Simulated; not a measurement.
# SiC/Hf: a contact from a semiconductor to a metal, part 5 of 5

Wanted: barrier heights, local density of states and T(E) for SiC/Hf. The semiconductor is SiC zinc blende(111), undoped, with its far face capped by hydrogen, and the metal is Hf hcp(0001), with SiC wurtzite(0001) between them (whole bilayers). After relaxation the nearest pair at the metal is Hf–Si at 2.89 Å, along the normal. The common net has a side of 3.09 Å, which strains the semiconductor by -0.2 %, the layer between by +0.0 % and the metal by -3.4 %, against typed lattice constants near PBE's. The first steps treat the bulk crystals alone.

PBE DFT, plane waves, PAW files (the session's first sound run).

So far. Step 6 (T(E) from the semiconductor into the metal, atomic …): The semiconductor's channels close between -1.25 and +0.20 eV. In the worse lead the potential repeats within 10 meV, which the program lets pass. At one or more of this run's solves the program warned of density in the dipole ramp over its bound, where dipole, forces and levels can be off. Step 7 (The first cell with another functional, cutoff 500 eV): The semiconductor's channels close between -0.90 and +0.85 eV.

**8. A repeat with changed settings**

This step: PBE DFT, plane waves, PAW files; ballistic transmission by layer matching between semi-infinite leads; changed: output.transmission.e_range = [-0.1, 0.1], output.transmission.de = 0.1, output.transmission.kmesh = [9, 9].

This run repeats an earlier one, its twin (the mis run, 8 atomic planes between the electrodes), with three settings changed (output.transmission.kmesh, output.transmission.e_range, output.transmission.de; files written aside). It is meant to test whether the mesh across the current is converged and what the energy window and step decide. Where the input is shown as a difference, that is against the step before, not the twin.

File input.yaml:

```yaml
crystal:
  lattice:
    - [3.09, 0.0, 0.0]
    - [-1.545, 2.6760184977, 0.0]
    - [0.0, 0.0, 72.6004651775]
  atoms:
    - { symbol: C, position: [0.66666667, 0.33333333, 0.1115695331] }
    - { symbol: Si, position: [0.0, 0.0, 0.1202906313] }
    - { symbol: C, position: [0.0, 0.0, 0.1464131595] }
    - { symbol: Si, position: [0.33333333, 0.66666667, 0.1551342578] }
    - { symbol: C, position: [0.33333333, 0.66666667, 0.1812567859] }
    - { symbol: Si, position: [0.66666667, 0.33333333, 0.1899778842] }
    - { symbol: C, position: [0.66666667, 0.33333333, 0.2161004123] }
    - { symbol: Si, position: [0.0, 0.0, 0.2248215106] }
    - { symbol: C, position: [0.0, 0.0, 0.2509440387] }
    - { symbol: Si, position: [0.33333333, 0.66666667, 0.259665137] }
    - { symbol: C, position: [0.33333333, 0.66666667, 0.2857876651] }
    - { symbol: Si, position: [0.66666667, 0.33333333, 0.2945087634] }
    - { symbol: C, position: [0.66666667, 0.33333333, 0.3206217587] }
    - { symbol: Si, position: [0.0, 0.0, 0.3293471448] }
    - { symbol: C, position: [0.0, 0.0, 0.3554586743] }
    - { symbol: Si, position: [0.33333333, 0.66666667, 0.3642486893] }
    - { symbol: C, position: [0.33333333, 0.66666667, 0.3904314031] }
    - { symbol: Si, position: [0.0, 0.0, 0.3992173015] }
    - { symbol: C, position: [0.0, 0.0, 0.4253946668] }
    - { symbol: Si, position: [0.33333333, 0.66666667, 0.434195091] }
    - { symbol: C, position: [0.33333333, 0.66666667, 0.4604248943] }
    - { symbol: Si, position: [0.0, 0.0, 0.4695747529] }
    - { symbol: Hf, position: [0.0, 0.0, 0.5093305408] }
    - { symbol: Hf, position: [0.66666667, 0.33333333, 0.545234056] }
    - { symbol: Hf, position: [0.0, 0.0, 0.5807751055] }
    - { symbol: Hf, position: [0.66666667, 0.33333333, 0.6166425254] }
    - { symbol: Hf, position: [0.0, 0.0, 0.6525099454] }
    - { symbol: Hf, position: [0.66666667, 0.33333333, 0.6883773653] }
    - { symbol: Hf, position: [0.0, 0.0, 0.7242447853] }
    - { symbol: Hf, position: [0.66666667, 0.33333333, 0.7601122052] }
    - { symbol: Hf, position: [0.0, 0.0, 0.7959796252] }
    - { symbol: Hf, position: [0.66666667, 0.33333333, 0.8318470451] }
    - { symbol: Hf, position: [0.0, 0.0, 0.8677144651] }
    - { symbol: Hf, position: [0.66666667, 0.33333333, 0.903581885] }
    - { symbol: H, position: [0.66666667, 0.33333333, 0.096418115] }
kpoints:
  mp_grid: { grid: [12, 12, 1] }
scf:
  occupations: { method: fermi_dirac, width: 0.1 }
  max_iter: 150
hamiltonian:
  xc: pbe
efield:
  axis: 3
  dipole_correction: true
output:
  transmission:
    kmesh: [9, 9]
    e_range: [-0.1, 0.1]
    de: 0.1
    leads: [[5, 7], [28, 30]]
  dos: { projected: true, e_range: [-6, 5], de: 0.05 }
  write_potential: true
  write_density: true
  volumetric_format: npy
```

Launch:

```bash
dft run input.yaml --threads 8 --pin off --max-ram 16384MiB --backend cpu --events-out ev --progress --plain --runs-dir out
```

Numbers of over 12 decimals in the logs are rounded to 6 here.

The program printed:

```text
[...]
Crystal: 35 atoms, lattice volume = 600.326 Å³
Basis set: ecut = 420 eV, 11667 PW (Γ)
Bands: 241, of which v1, the nominal top of the filled ones, is band 201 counted from 1 (200 counted from 0)
Symmetry: 6 space group operations
[...]
k-points: 19 of 144 (time reversal used)
[...]
SCF iter   1: F=—  HF=-198429.253823 eV  |F-HF|=—  |Δ(HF+E_count)|=         —  Δρ=1.18e-2  dr2=1.78e2  ethr=1.77e-3  p=-0.068 e·Å  D=-2.05e-2 V/Å  ΔV_dip=1.49 eV  dr2_dipole=2.88e1  V_vac-E_F(+/−)=4.47/3.15 eV  ⟨swp⟩=6.7  Hψ=18742  notcnv=0  defer=117
[...]
SCF iter  24: F=-198428.626650 eV  HF=-198428.626650 eV  |F-HF|=2.66e-8  |Δ(HF+E_count)|=   1.05e-9  Δρ=1.34e-6  dr2=5.05e-8  ethr=2.49e-11  p=-0.047 e·Å  D=-1.43e-2 V/Å  ΔV_dip=1.04 eV  dr2_dipole=1.01e-9  V_vac-E_F(+/−)=4.20/3.35 eV  ⟨swp⟩=14.5  Hψ=13688  notcnv=0
[...]
SCF 1 converged in 24 iterations: F = -198428.626650 eV  dr2 = 5.05e-8
[...]
transmission: 68 of 576 steps passed
transmission: 116 of 576 steps passed
[...]
transmission: 576 of 576 steps passed
[...]
SCF converged after 24 iterations
Free energy (F): -198428.626650 eV
[...]
Internal energy: -198428.175815 eV  (E = F + TS)
E sigma→0 (E₀):  -198428.401232 eV
Entropy (-TS):   -0.450835 eV (-12.881 meV/atom)
Fermi energy:    12.128393 eV
Dipole field:    D = -0.014254 V/Å  (p = -0.047289 e·Å, saw-weighted, corrected)
Work function:   Φ+ = 4.2027 eV (in doubt: plateau slope 1.1e0 eV/Å)   Φ− = 3.3528 eV (in doubt: plateau slope 1.2e-2 eV/Å)
[...]
--- Band table (eV; the first three rows and the last of 19) ---
  k-point 0: bands = [... 197 lower, 12.4962, 12.7176, 12.8938, 12.9932, 13.3930, 13.3930, 13.3999, 13.3999, ... 36 higher]
  k-point 1: bands = [... 197 lower, 12.5074, 12.7050, 12.7827, 12.7910, 13.1222, 13.1443, 13.2145, 13.2610, ... 36 higher]
  k-point 2: bands = [... 197 lower, 12.2260, 12.2807, 12.3719, 12.4673, 12.5591, 12.6291, 12.7942, 12.9104, ... 36 higher]
  k-point 18: bands = [... 197 lower, 10.8863, 11.2144, 12.0351, 12.0481, 12.0676, 12.0873, 12.1397, 12.1514, ... 36 higher]
--- Transmission ---
  basis      : 73 plane waves across, 48 finite elements along
  points     : 12, standing for a mesh of 9 x 9
[...]
channels       : 0.000000e0 a spin
    conductance    : none, crystal 0 has no channel at the energies, or these end too early or step too widely for 300 K: set another output.transmission.e_range or a lower de, or, where they end at an eighth of basis.ecutwfc, a higher one
    slowest decay  : 0.2001 /Å at (0.0000, 0.0000)
[...]
channels       : 5.925926e-1 a spin
[...]
slowest decay  : 0.0532 /Å at (0.2222, 0.0000)
  junction   : crystal 0 to crystal 1, 19.48 to 49.37 Å
    transmission   : 0.000000e0 a spin
[...]
```

Elapsed: 3.2 min, on 8 threads of Intel Xeon at 2.70GHz, shared host; peak memory 6.6 GiB.

Residual by cycle:

cycle, log10 residual and a bar from the least value:
```
        1        2.3 ##############################
        3        1.9 #############################
        5        1.5 ############################
        7        0.2 #######################
        9       -0.3 ######################
       11       -1.6 ##################
       14       -3.1 #############
       16       -3.4 ############
       18       -3.7 ###########
       20       -5.2 #######
       22       -6.0 ####
       24       -7.3
```

The run finished with changed settings (output.transmission.e_range = [-0.1, 0.1], output.transmission.de = 0.1 and output.transmission.kmesh = [9, 9]); it serves as a test.

Side by side:

```csv
quantity,this run,sound run,difference
channels of the upper lead,0.59259,0.62963,-0.0370
```

One result that differs is the channels of the upper lead, 0.593 against 0.630.

**9. Outcome**

| Quantity | Value |
| --- | --- |
| valence edge of the semiconductor lead against the Fermi level, 8 planes | -0.85 eV |
| conduction edge of the semiconductor lead against the Fermi level, 8 planes | +0.55 eV |
| valence edge of the semiconductor lead against the Fermi level, 16 planes | -1.25 eV |
| conduction edge of the semiconductor lead against the Fermi level, 16 planes | +0.20 eV |
| valence edge of the semiconductor lead against the Fermi level, r2SCAN | -0.90 eV |
| conduction edge of the semiconductor lead against the Fermi level, r2SCAN | +0.85 eV |

What this shows: The metal's Fermi level lies in the gap of the semiconductor, 0.55 eV under the first conduction channel and 0.85 eV over the last valence one, as read in the lead, away from the contact; bands can bend on the way there. The edges are read from the typed mesh and energy grid, to 0.05 eV at best. Adding 8 atomic planes to the layer under the metal moves the conduction edge by -0.35 eV. The added planes are copies of a relaxed pair, not bulk, so this is no clean test of a field. r2SCAN moves the edges to -0.90 and +0.85 eV, 1.75 eV apart on the grid against 1.40 eV. The semiconductor is undoped and only a few nanometres thick, with its far face capped by hydrogen. A semilocal functional narrows gaps, and the two barriers add up to the gap, so their sum is too small. No spin-orbit coupling, phonons, disorder or image charges enter; the interfaces are ordered, one cell wide and lattice-matched by strain. Semilocal gaps are too small, which can bring a band edge of the barrier nearer to the Fermi level than it is.

[Logs are printed without paths, hosts, clocks, repeated set-up lines and the standing remarks that a program may print on its own settings, such as how far it seeks lower states.]

[Hosts, paths, dates, database ids (printed as entryN), source tags and the programs' standing remarks are cut or masked in the printed files.]
